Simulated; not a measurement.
# Elastic response of random wurtzite alloy of AlN and GaN (72 atoms): runs compared

How stiff is random wurtzite alloy of AlN and GaN (72 atoms), and how do its levels respond to strain?

Computed with an electronic-structure code: Kohn-Sham DFT, PBE, PAW (set soft_2), plane waves.

## 1. The cell as built

The cell holds 72 atoms: 27 Al, 36 N and 9 Ga. Its edges and angles: a = 9.394 Å, b = 9.394 Å, c = 10.066 Å, α = 90.0°, β = 90.0°, γ = 120.0°. It derives from AlN (wurtzite) and GaN, repeated 3×3×2. Wurtzite AlN, 3 x 3 x 2 conventional cells, 9 of 36 Al sites given to Ga at random (x = 0.250), lattice by Vegard's rule (a = 3.131 Å, c = 5.033 Å); not relaxed, displaced by a Gaussian of 0.02 Å.

What the set-up can't give: Only the Γ point is sampled.

## 2. The reference run

The reference is a single point at the end of the relaxation.

Every strained cell starts from the geometry of this run, and its atoms are relaxed with the cell held.

Its input, with most atom lines left out:

```yaml
crystal:
  lattice:
    - [9.47924, -0.00091, 8.0e-05]
    - [-4.74041, 8.20948, -0.00048]
    - [8.0e-05, -0.00055, 10.10446]
  atoms:
    - { symbol: Al, position: [0.00277, 0.00118, 0.00042] }
    - { symbol: "N", position: [0.11131, 0.22316, 0.05667] }
    - { symbol: Al, position: [0.1129, 0.22385, 0.24651] }
    - { symbol: "N", position: [0.00694, 0.00421, 0.30447] }
    - { symbol: Ga, position: [0.00191, 0.00031, 0.49919] }
    - { symbol: "N", position: [0.11169, 0.22306, 0.5666] }
    - { symbol: Al, position: [0.11245, 0.22387, 0.75463] }
    [... atom lines 8 to 72 left out ...]
kpoints:
  mp_grid: { grid: [1, 1, 1] }
hamiltonian:
  xc: pbe
scf:
  occupations: { method: fixed }
output:
  forces: true
  stress: true
  populations: true
  dos:
    method: { smearing: { sigma: 0.08 } }
    de: 0.1
    projected: { site_lists: { Al: [Al], Ga: [Ga], "N": ["N"] } }
  eigenvalues: true
  write_density: true
  write_potential: true
  volumetric_format: npy
```

- free energy per atom: -867.5280 eV/atom
- r.m.s. force component: 0.00082 eV/Å
- pressure: -0.004283 GPa

Filled and empty levels are parted by 3.29 eV at Γ alone; the mesh holds the band edges only if they fold onto it, so the gap at this level can be narrower or closed, while semilocal functionals tend to narrow gaps against experiment.

## 3. The runs

Each row is one run, on 4 threads of Arm Neoverse V1, shared host. The free energy is the program's total, comparable only between runs with the same functional, potentials and atoms.

```
                                 run  atoms    outcome  ionic steps, all passes  free energy (eV)   time  host memory (GiB)
           Single point at the start     72  converged                        -        -62460.361  4.7 s               0.89
              Cell and atoms relaxed     72  converged                        7        -62462.015   32 s               0.91
Single point at the relaxed geometry     72  converged                        -        -62462.015  9.1 s               0.95
                         Volume -3 %     72  converged                        2        -62461.573   12 s               0.93
                         Volume +3 %     72  converged                        2        -62461.621   12 s               0.97
                         Volume -6 %     72  converged                        3        -62460.174   19 s               0.92
                         Volume +6 %     72  converged                        2        -62460.494   14 s                1.0
                        Volume -10 %     72  converged                        3        -62456.505   18 s               0.91
            Stretched by 1 % along x     72  converged                        3        -62461.926   19 s               0.96
           Compressed by 1 % along x     72  converged                        3        -62461.920   19 s               0.95
                Sheared by 2 % in xy     72  converged                        3        -62461.894   20 s               0.96
```

In some runs the program notes that the SCF threshold is loose for the stress.

## 4. Pressure against volume

Atoms are relaxed at each volume, in the scaled cell.

```
volume change (%)  volume (Å³/atom)  energy change (meV/atom)  pressure (GPa)  largest move on relaxing (Å)  bonds  gap (eV)
              -10             9.829                     76.53           24.52                          0.01    144                4.13
               -6            10.265                     25.58           13.22                          0.01    144                3.78
               -3            10.593                      6.13            6.12                          0.00    144                3.53
               +0            10.921                      0.00            0.00                             -    144                3.29
               +3            11.248                      5.47           -5.28                          0.00    144                3.06
               +6            11.576                     21.12           -9.82                          0.00    144                2.84
```

## 5. Uniaxial strain and shear

Stress (GPa, compression positive) less that of the relaxed cell, atoms relaxed:

```
                   strain      xx      yy      zz      xy  energy change (meV/atom)
 stretched by 1 % along x  -3.559  -1.206  -0.922   0.001                      1.24
compressed by 1 % along x   3.720   1.255   0.960   0.000                      1.32
     sheared by 2 % in xy  -0.042   0.069  -0.027  -2.416                      1.68
```

## 6. Outcome

The bulk modulus, from the slope of pressure against ln V over the three points nearest the relaxed volume, is 190 GPa; a quadratic over all points gives a pressure derivative of about 4.2. The gap goes from 4.13 eV at the smallest volume to 2.84 eV at the largest, -7.9 eV per unit of ln V by a straight line, on the run's k-points. In the Cartesian axes of the cell, finite differences give C11 = 364, C12 = 123, C13 = 94.1 and C66 = 121 GPa (the shear of 2 % is the engineering strain, εxy = 0.01).

**Limits.** Strains are finite and relaxations stop at the force tolerance of the input, which can leave moduli too stiff; they are those of a static cell at zero temperature. Volumes are changed with the cell's shape held, so in an anisotropic solid the modulus lies over the one under free hydrostatic load. The program notes that the SCF threshold of the relaxations is loose for the stress. The host structure and its lattice constant were typed by rule, without a check against the phase diagram.

The DFT runs together took 3 min of wall time.

[Logs are printed without paths, hosts, clocks, repeated set-up lines and the standing remarks that a program may print on its own settings, such as how far it seeks lower states.]

[Hosts, paths, dates, database ids (printed as entryN), source tags and the programs' standing remarks are cut or masked in the printed files.]
